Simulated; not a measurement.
# Stack of 1T-BiTeI under honeycomb InAs, shifted by a third of the diagonal in a perpendicular field, part 2 of 4

Wanted: the out-of-plane response of the stack of 1T-BiTeI under honeycomb InAs, shifted by a third of the diagonal. A positive field points along +c.

Plane-wave DFT, LDA, built-in PAW.

So far. Step 2 (Relaxation): The lattice constant a goes from 4.369 to 4.275 Å.

### 3. Atoms held, field 0

A sawtooth potential applies the field, turning back in the middle of the vacuum. With the dipole correction the typed value is the field outside the slab. The induced dipole is small, so the SCF threshold is tight.

The cell differs from the one that the last finished run ended in (c 45.036 → 25.294 Å).

Input file input.yaml:

```yaml
crystal:
  lattice:
    - [4.2747095718, 0.0, 0.0]
    - [-2.1373547859, 3.702007083, 0.0]
    - [0.0, 0.0, 25.2938411355]
  atoms:
    - { symbol: I, position: [0.6666666667, 0.3333333333, 0.3558178432] }
    - { symbol: Bi, position: [0.0, 0.0, 0.4367066403] }
    - { symbol: Te, position: [0.3333333333, 0.6666666667, 0.5049514039] }
    - { symbol: As, position: [0.0, 0.0, 0.6187630367] }
    - { symbol: In, position: [0.6666666667, 0.3333333333, 0.6441821568] }
kpoints:
  mp_grid: { grid: [12, 12, 1] }
  band_path:
    path: [[0, 0, 0], [0.5, 0, 0], [0.33333333, 0.33333333, 0], [0, 0, 0]]
    npoints: 16
hamiltonian:
  xc: lda
scf:
  occupations: { method: fermi_dirac, width: 0.05 }
  convergence: { dr2_threshold: 1.0e-10 }
efield:
  axis: 3
  dipole_correction: true
  ramp_position: 0.97
  ramp_width: 0.06
  amplitude: 0
output:
  dos: { projected: true, e_range: [-6, 5] }
  bader: true
  write_potential: true
  write_density: true
  volumetric_format: npy
  elf: true
```

Run with:

```
$ dft run input.yaml --threads 4 --pin off --max-ram 6144MiB --backend cpu --events-out ev --progress --plain --runs-dir out
```

Numbers of over 12 decimals in the logs are rounded to 6 here.

The log of the run:

```text
[...]
Crystal: 5 atoms, lattice volume = 400.275 Å³
Basis set: ecut = 420 eV, 7771 PW (Γ)
Bands: 46, of which v1, the nominal top of the filled ones, is band 38 counted from 1 (37 counted from 0)
Symmetry: 6 space group operations
[...]
k-points: 19 of 144 (time reversal used)
[...]
SCF iter   1: F=—  HF=-36500.127993 eV  |F-HF|=—  |Δ(HF+E_count)|=         —  Δρ=3.61e-3  dr2=5.67e-2  ethr=1.77e-3  p=0.097 e·Å  D=4.37e-2 V/Å  ΔV_dip=-1.11 eV  dr2_dipole=1.86e-4  V_vac-E_F(+/−)=4.24/5.34 eV  ⟨swp⟩=12.7  Hψ=4624  notcnv=0  defer=1
efield: sawtooth ramp at fractional position 0.9700 (set: `efield.ramp_position`, or a place that a band, a saddle search or an elastic batch's reference lends), width 0.0600; the density the first Hamiltonian is built on has a dipole p = 0.097 e·Å; the dipole correction subtracts the counter field D = 4.37e-2 V/Å, which shifts the + side's vacuum level by -1.11 eV against the − side's; the planar-averaged density in the ramp window peaks in size at 1.5e-5 e/Å³
[...]
SCF iter   2: F=—  HF=-36500.116013 eV  |F-HF|=—  |Δ(HF+E_count)|=   1.20e-2  Δρ=1.52e-3  dr2=5.89e-3  ethr=7.47e-5  p=0.091 e·Å  D=4.10e-2 V/Å  ΔV_dip=-1.04 eV  dr2_dipole=6.81e-6  V_vac-E_F(+/−)=4.18/5.22 eV  ⟨swp⟩=3.1  Hψ=1538  notcnv=0  defer=45
[...]
SCF iter  11: F=-36500.115956 eV  HF=-36500.115956 eV  |F-HF|=2.91e-11  |Δ(HF+E_count)|=  6.84e-10  Δρ=1.32e-7  dr2=9.58e-11  ethr=1.00e-12  p=0.091 e·Å  D=4.10e-2 V/Å  ΔV_dip=-1.04 eV  dr2_dipole=3.83e-13  V_vac-E_F(+/−)=4.14/5.18 eV  ⟨swp⟩=13.7  Hψ=3257  notcnv=0
SCF 1 converged in 11 iterations: F = -36500.115956 eV  dr2 = 9.58e-11
[...]
NSCF: frozen V_eff on 49 k-points
efield: sawtooth ramp at fractional position 0.9700 (kept from the solve that this one continues, or follows in the run), width 0.0600; the density the first Hamiltonian is built on has a dipole p = 0.091 e·Å; the dipole correction subtracts the counter field D = 4.10e-2 V/Å, which shifts the + side's vacuum level by -1.04 eV against the − side's; the planar-averaged density in the ramp window peaks in size at 6.1e-6 e/Å³
[...]
SCF converged after 11 iterations
Free energy (F): -36500.115956 eV
[...]
Internal energy: -36500.115954 eV  (E = F + TS)
E sigma→0 (E₀):  -36500.115955 eV
Entropy (-TS):   -0.000002 eV (-0.000 meV/atom)
Fermi energy:    0.500696 eV
Dipole field:    D = 0.041046 V/Å  (p = 0.090797 e·Å, saw-weighted, corrected)
Work function:   Φ+ = 4.1393 eV   Φ− = 5.1776 eV
Levels:          The Fermi level and band energies are counted from a zero that moves with the ramp; work functions are not
[...]
--- Band table (eV; the first three rows and the last of 19) ---
  k-point 0: bands = [... 34 lower, -0.7901, -0.7901, -0.2613, -0.2613, 0.9643, 1.4577, 1.8867, 1.8867, ... 4 higher]
  k-point 1: bands = [... 34 lower, -0.8893, -0.8160, -0.3650, -0.1711, 1.2973, 1.6776, 2.0062, 2.1038, ... 4 higher]
  k-point 2: bands = [... 34 lower, -0.9431, -0.9372, -0.5922, -0.2833, 1.5306, 2.0912, 2.2791, 2.7164, ... 4 higher]
  k-point 18: bands = [... 34 lower, -1.7715, -1.5008, -1.3646, -0.0323, 1.2696, 2.7041, 2.8102, 3.4587, ... 4 higher]
--- Bader charges: 5 sites ---
  site symbol  charge [e]  shift [e]
     0      I     -0.3870     0.0000
     1     Bi      0.7766     0.0000
     2     Te     -0.3909     0.0000
     3     As     -0.5693     0.0015
     4     In      0.5706     0.0015
  estimated error of the sums over rays = 4.4e-4 e
```

The job ended after 32 s (4 threads of Arm Neoverse V1, shared host; peak memory 1.2 GiB; 2.1 min of CPU time).

This step gave:

| Quantity | Value |
| --- | --- |
| dipole along the normal | 0.09080 e·Å |
| gap along the path | 0.9967 eV |
| smallest direct gap along the path | 1.226 eV |
| step between the vacuum levels | -1.038 eV |
| ionisation energy, upper face | 4.672 eV |
| electron affinity, upper face | 3.676 eV |
| ionisation energy, lower face | 5.711 eV |
| gap, the smaller of path and mesh | 0.9967 eV |

Running mean over a fixed 2.7 Å (it still follows the layers) of the planar mean; the ramp of the sawtooth is left out. The electron's electrostatic potential energy less the Fermi level by z:

z (Å), electron's electrostatic potential energy less the Fermi level (eV) and a bar from the least value:
```
      3.5       5.18 ##############################
      4.0       5.18 ##############################
      4.5       5.18 ##############################
      5.0       5.18 ##############################
      5.5       5.17 ##############################
      6.0       5.13 ##############################
      6.5       4.98 #############################
      7.0       4.34 ############################
      7.5       3.23 #########################
      8.0       2.08 #####################
      8.5       0.82 ##################
      9.0      -0.31 ###############
      9.5      -2.21 ##########
     10.0      -4.25 ####
     10.5      -5.40 #
     11.0      -5.75 
     11.5      -5.52 #
     12.0      -4.62 ###
     12.5      -2.52 #########
     13.0      -0.24 ###############
     13.5       1.04 ###################
     14.0       1.08 ###################
     14.5       0.10 ################
     15.0      -1.45 ############
     15.5      -3.07 #######
     16.0      -3.74 ######
     16.5      -3.25 #######
     17.0      -1.96 ##########
     17.5       0.22 ################
     18.0       2.44 ######################
     18.5       3.63 ##########################
     19.0       4.00 ###########################
     19.5       4.10 ###########################
     20.0       4.13 ###########################
     20.5       4.14 ###########################
     21.0       4.14 ###########################
     21.5       4.14 ###########################
     22.0       4.14 ###########################
```

The density of states has structure finer than the step of the table below, so its rows give means over 0.2 eV, whole bins alone (the curve runs from -6 to 2.46 eV). Peaks (eV: height): -4.32: 8.56, -2.50: 14.6, -1.59: 8.47, -1.31: 7.69, 2.05: 9.25, 2.27: 22.7, 2.35: 10.6.

The density of states by energy, zero at the Fermi level of the run, which the smearing sets inside the gap; means over each step:

energy (eV), density of states (states/eV a cell) and a bar:
```
     -5.8        1.5 ######
     -5.6        0.9 ####
     -5.4        0.7 ###
     -5.2        0.6 ##
     -5.0        1.3 #####
     -4.8        2.6 ##########
     -4.6        2.8 ###########
     -4.4        2.5 ##########
     -4.2        2.5 ##########
     -4.0        2.9 ###########
     -3.8        3.3 #############
     -3.6        4.3 #################
     -3.4        3.6 ##############
     -3.2        3.6 ##############
     -3.0        3.6 ##############
     -2.8        2.5 ##########
     -2.6        5.4 #####################
     -2.4        6.4 #########################
     -2.2        2.9 ###########
     -2.0        4.9 ###################
     -1.8        4.6 ##################
     -1.6        5.8 #######################
     -1.4        5.8 #######################
     -1.2        2.9 ############
     -1.0        5.6 ######################
     -0.8        2.9 ############
     -0.6        1.1 ####
     -0.4        0.0 
     -0.2        0.0 
      0.0        0.0 
      0.2        0.0 
      0.4        0.0 
      0.6        0.1 
      0.8        1.3 #####
      1.0        3.7 ##############
      1.2        3.2 #############
      1.4        2.8 ###########
      1.6        4.2 #################
      1.8        3.8 ###############
      2.0        6.0 ########################
      2.2        7.6 ##############################
```

Projected DOS per atom over height of the atomic layer and energy from the Fermi level. Layers: I Bi Te As In from below.

Values in states/eV, 22 rows by 5 columns, each cell a mean:
```
0.62 2.62 1.59 0.38 0.96
0.47 1.96 1.02 0.44 0.79
0.29 1.25 0.49 0.57 0.63
0.23 0.82 0.25 0.72 1.26
0.06 0.18 0.03 0.17 0.43
0.00 0.00 0.00 0.00 0.00
0.00 0.00 0.00 0.00 0.00
0.02 0.01 0.03 0.08 0.01
0.52 0.29 0.85 1.29 0.39
1.01 0.28 1.24 1.35 0.53
1.72 0.36 1.78 0.96 0.44
1.96 0.24 1.44 0.80 0.36
2.07 0.36 1.09 1.23 0.54
1.23 0.32 0.70 0.74 0.37
1.20 0.80 0.72 0.48 0.31
1.30 0.96 0.86 0.43 0.37
0.98 0.93 0.72 0.30 0.23
0.60 0.73 0.56 0.25 0.19
0.67 0.92 0.67 0.26 0.21
0.20 0.27 0.18 0.28 0.25
0.00 0.00 0.01 0.37 0.37
0.00 0.01 0.03 0.92 1.03
```
Columns: height of the atomic layer (Å) from 9 to 16.3 (not evenly spaced); rows upwards: energy from the Fermi level (eV) from -5.96 to 2.41.

Electronic bands along the path, in eV, zero at the Fermi level of the run, which the smearing sets inside the gap:

| point | band 35 | band 36 | band 37 | band 38 | band 39 | band 40 | band 41 | band 42 |
| --- | --- | --- | --- | --- | --- | --- | --- | --- |
| Γ | -1.29 | -1.29 | -0.76 | -0.76 | 0.46 | 0.96 | 1.39 | 1.39 |
| halfway | -1.69 | -1.52 | -1.30 | -1.09 | 1.18 | 1.70 | 2.04 | 2.33 |
| M | -2.19 | -1.89 | -1.59 | -1.14 | 0.83 | 1.43 | 1.91 | 2.29 |
| halfway | -2.38 | -2.16 | -1.50 | -0.82 | 0.91 | 2.09 | 2.23 | 2.47 |
| K | -2.27 | -2.00 | -1.87 | -0.53 | 0.77 | 2.20 | 2.31 | 2.96 |
| halfway | -2.23 | -1.91 | -1.21 | -0.95 | 1.61 | 1.68 | 2.27 | 2.36 |
| Γ | -1.29 | -1.29 | -0.76 | -0.76 | 0.46 | 0.96 | 1.39 | 1.39 |

Valence density in the ca plane at fractional y = 0.333, with atoms of I and In within 0.2 Å of it. It is the smooth field of the valence electrons, not physical close to the nuclei.

Values in units of 1e0 e/Å³, 6 rows by 16 columns, each cell a mean:
```
0.5 0.7 0.2 0.1 0.1 0.1 0.0 0.2 0.8 0.2 0.0 0.0 0.0 0.0 0.0 0.0
4.0 7.5 0.3 0.0 0.0 0.0 0.0 0.9 6.7 0.7 0.0 0.0 0.0 0.0 0.0 0.0
2.8 5.1 0.3 0.0 0.0 0.0 0.0 0.7 4.7 0.5 0.0 0.0 0.0 0.0 0.0 0.0
0.3 0.4 0.1 0.1 0.1 0.1 0.0 0.2 0.4 0.1 0.0 0.0 0.0 0.0 0.0 0.0
0.0 0.1 0.2 0.3 0.3 0.2 0.1 0.2 0.2 0.0 0.0 0.0 0.0 0.0 0.0 0.0
0.1 0.1 0.1 0.2 0.3 0.2 0.1 0.2 0.2 0.0 0.0 0.0 0.0 0.0 0.0 0.0
```
Columns run along c (16.0 Å, from fractional 0.32 to 0.95 of the cell), rows up along a (4.3 Å). Atoms in or near the plane, at fractional coordinates: I at (0.36, 0.67), In at (0.64, 0.67).

Electrostatic potential energy in the ca plane at fractional y = 0.333, with atoms of I and In within 0.2 Å of it. With pseudopotentials it is smooth inside the atoms' cores, unlike the true potential.

Ten even steps from '0' (-26 eV) to '9' (5 eV), each cell a mean:
```
99999876678888889999999998766789999999999999
99999632226899999999999987300268999999999999
99998437843799999999999985000027899999999999
99997359962799999999999974000016899999999999
99998427733799999999999985000027899999999999
99999732236899999999999987411368999999999999
99999987778888888889999998877789999999999999
99999999999887788888999998888999999999999999
99999999999876777777899998889999999999999999
99999999999876777777899998889999999999999999
99999999999887788888999998888999999999999999
```
Columns run along c (16.0 Å, from fractional 0.25 to 0.88 of the cell; values clipped at the 3rd and 97th percentile), rows up along a (4.3 Å). Atoms in or near the plane, at fractional coordinates: I at (0.36, 0.67), In at (0.64, 0.67).

ELF in the ca plane at fractional y = 0.333, with atoms of I and In within 0.2 Å of it. It is the smooth field of the valence electrons, not physical close to the nuclei.

Ten even steps from '0' (0.00) to '9' (0.76), each cell a mean:
```
99999742223455531013443334432100000000000000
98778873111122210012233233332100000000000000
97435885100000000012330013333100000000000000
86344786200000000012320003333100000000000000
97446885100000000012231023333100000000000000
99888873111223210012233333332100000000000000
99999732223456642013444344432100000000000000
46664223444678863124666654321000000000000000
00111134445788874125676653211000000000000000
01111134445788874125676654211000000000000000
57775323344678863124666554321000000000000000
```
Columns run along c (16.0 Å, from fractional 0.32 to 0.95 of the cell), rows up along a (4.3 Å). Atoms in or near the plane, at fractional coordinates: I at (0.36, 0.67), In at (0.64, 0.67).

The gap is 1.00 eV, with the valence edge 4.67 eV and the conduction edge 3.68 eV under the upper vacuum level. Spin-orbit coupling, left out in this run, matters for the bands of elements this heavy.

### 4. Atoms held, field 0.1 V/Å

Changes to input.yaml since step 3:

```diff
@@ -26,6 +26,4 @@
   ramp_width: 0.06
-  amplitude: 0
+  amplitude: 0.1
 output:
-  dos: { projected: true, e_range: [-6, 5] }
-  bader: true
   write_potential: true
@@ -33,2 +31 @@
   volumetric_format: npy
-  elf: true
```

The log of the run:

```text
[...]
Crystal: 5 atoms, lattice volume = 400.275 Å³
Basis set: ecut = 420 eV, 7771 PW (Γ)
Bands: 46, of which v1, the nominal top of the filled ones, is band 38 counted from 1 (37 counted from 0)
Symmetry: 6 space group operations
[...]
k-points: 19 of 144 (time reversal used)
[...]
k-point 0: bands = [... 34 lower, -0.7977, -0.7977, -0.2285, -0.2285, 0.9701, 1.4689, 1.8795, 1.8795, ... 4 higher]
  k-point 1: bands = [... 34 lower, -0.8874, -0.8226, -0.3341, -0.1585, 1.3092, 1.6769, 1.9990, 2.1075, ... 4 higher]
  k-point 2: bands = [... 34 lower, -0.9418, -0.9289, -0.5707, -0.2821, 1.5381, 2.1003, 2.2720, 2.7230, ... 4 higher]
  k-point 18: bands = [... 34 lower, -1.7874, -1.5060, -1.3640, -0.0097, 1.3058, 2.7088, 2.8038, 3.4516, ... 4 higher]
[key lines of the parts left out:]
SCF converged after 14 iterations
Free energy (F): -36500.129144 eV
Fermi energy:    0.513415 eV
Dipole field:    D = 0.078190 V/Å  (p = 0.172960 e·Å, saw-weighted, corrected)
```

Wall time 25 s (4 threads); peak memory 1.1 GiB; 98 s of CPU time.

The dipole is 0.173 e·Å, 0.0822 e·Å from its value without field, and the gap 0.980 eV.

### 5. Atoms held, field -0.1 V/Å

Changes to input.yaml since step 4:

```diff
@@ -26,3 +26,3 @@
   ramp_width: 0.06
-  amplitude: 0.1
+  amplitude: -0.1
 output:
```

The log of the run:

```text
[...]
Crystal: 5 atoms, lattice volume = 400.275 Å³
Basis set: ecut = 420 eV, 7771 PW (Γ)
Bands: 46, of which v1, the nominal top of the filled ones, is band 38 counted from 1 (37 counted from 0)
Symmetry: 6 space group operations
[...]
k-points: 19 of 144 (time reversal used)
[...]
k-point 0: bands = [... 34 lower, -0.7840, -0.7840, -0.2950, -0.2950, 0.9562, 1.4462, 1.8926, 1.8926, ... 4 higher]
  k-point 1: bands = [... 34 lower, -0.8925, -0.8112, -0.3963, -0.1842, 1.2830, 1.6772, 2.0121, 2.0997, ... 4 higher]
  k-point 2: bands = [... 34 lower, -0.9480, -0.9467, -0.6124, -0.2850, 1.5202, 2.0813, 2.2850, 2.7075, ... 4 higher]
  k-point 18: bands = [... 34 lower, -1.7568, -1.4966, -1.3671, -0.0555, 1.2316, 2.6989, 2.8151, 3.4645, ... 4 higher]
[key lines of the parts left out:]
SCF converged after 13 iterations
Free energy (F): -36500.110990 eV
Fermi energy:    0.486921 eV
Dipole field:    D = 0.003837 V/Å  (p = 0.008487 e·Å, saw-weighted, corrected)
```

The job ended after 25 s (4 threads; peak memory 1.1 GiB).

The dipole is 0.00849 e·Å, -0.0823 e·Å from its value without field, and the gap 1.012 eV.

### 6. Single point, field 0.5 V/Å

Changes to input.yaml since step 5:

```diff
@@ -26,3 +26,3 @@
   ramp_width: 0.06
-  amplitude: -0.1
+  amplitude: 0.5
 output:
```

The log of the run:

```text
[...]
Crystal: 5 atoms, lattice volume = 400.275 Å³
Basis set: ecut = 420 eV, 7771 PW (Γ)
Bands: 46, of which v1, the nominal top of the filled ones, is band 38 counted from 1 (37 counted from 0)
Symmetry: 6 space group operations
[...]
k-points: 19 of 144 (time reversal used)
[...]
k-point 0: bands = [... 34 lower, -0.8404, -0.8404, -0.1065, -0.1065, 0.9693, 1.5134, 1.8394, 1.8394, ... 4 higher]
  k-point 1: bands = [... 34 lower, -0.8917, -0.8642, -0.2175, -0.1126, 1.3324, 1.6633, 1.9590, 2.1200, ... 4 higher]
  k-point 2: bands = [... 34 lower, -0.9652, -0.9098, -0.4782, -0.2814, 1.5421, 2.1259, 2.2320, 2.7393, ... 4 higher]
  k-point 18: bands = [... 34 lower, -1.8631, -1.5353, -1.3790, 0.0754, 1.4302, 2.7251, 2.7645, 3.4103, ... 4 higher]
[key lines of the parts left out:]
SCF converged after 13 iterations
Free energy (F): -36500.263928 eV
Fermi energy:    0.552772 eV
Dipole field:    D = 0.226407 V/Å  (p = 0.500826 e·Å, saw-weighted, corrected)
```

Elapsed: 26 s, on 4 threads; peak memory 1.1 GiB; 1.7 min of CPU time.

The dipole is 0.501 e·Å, 0.410 e·Å from its value without field, and the gap 0.894 eV.

### 7. Single point, field -0.3 V/Å

Changes to input.yaml since step 6:

```diff
@@ -26,4 +26,6 @@
   ramp_width: 0.06
-  amplitude: 0.5
+  amplitude: -0.3
 output:
+  dos: { projected: true, e_range: [-6, 5] }
+  bader: true
   write_potential: true
@@ -31 +33,2 @@
   volumetric_format: npy
+  elf: true
```

The log of the run:

```text
[...]
Crystal: 5 atoms, lattice volume = 400.275 Å³
Basis set: ecut = 420 eV, 7771 PW (Γ)
Bands: 46, of which v1, the nominal top of the filled ones, is band 38 counted from 1 (37 counted from 0)
Symmetry: 6 space group operations
[...]
k-points: 19 of 144 (time reversal used)
[...]
k-point 18: bands = [... 34 lower, -1.7318, -1.4916, -1.3780, -0.1034, 1.1501, 2.6867, 2.8203, 3.4717, ... 4 higher]
--- Bader charges: 5 sites ---
  site symbol  charge [e]  shift [e]
     0      I     -0.3663     0.0000
     1     Bi      0.7826     0.0000
     2     Te     -0.4022     0.0000
     3     As     -0.5651     0.0015
     4     In      0.5510     0.0015
  estimated error of the sums over rays = 4.5e-4 e
[key lines of the parts left out:]
SCF converged after 13 iterations
Free energy (F): -36500.125794 eV
Fermi energy:    0.456182 eV
Dipole field:    D = -0.070827 V/Å  (p = -0.156675 e·Å, saw-weighted, corrected)
```

Elapsed: 34 s, on 4 threads; peak memory 1.2 GiB.

The dipole is -0.157 e·Å, -0.247 e·Å from its value without field, and the gap 1.036 eV.

(Continued in part 3 of 4.)

[Logs are printed without paths, hosts, clocks, repeated set-up lines and the standing remarks that a program may print on its own settings, such as how far it seeks lower states.]

[Hosts, paths, dates, database ids (printed as entryN), source tags and the programs' standing remarks are cut or masked in the printed files.]

[Maps of the electrostatic potential energy from the program leave out the sawtooth potential of an applied field or a dipole correction, so their vacuum need not be flat; planar profiles and work functions include it.]

[The density of states shown here was stored with 400 of the rows of the run's finer table, so its peaks can read low, often by over a quarter, or be missed, and its means over a window can be off by a tenth or more.]
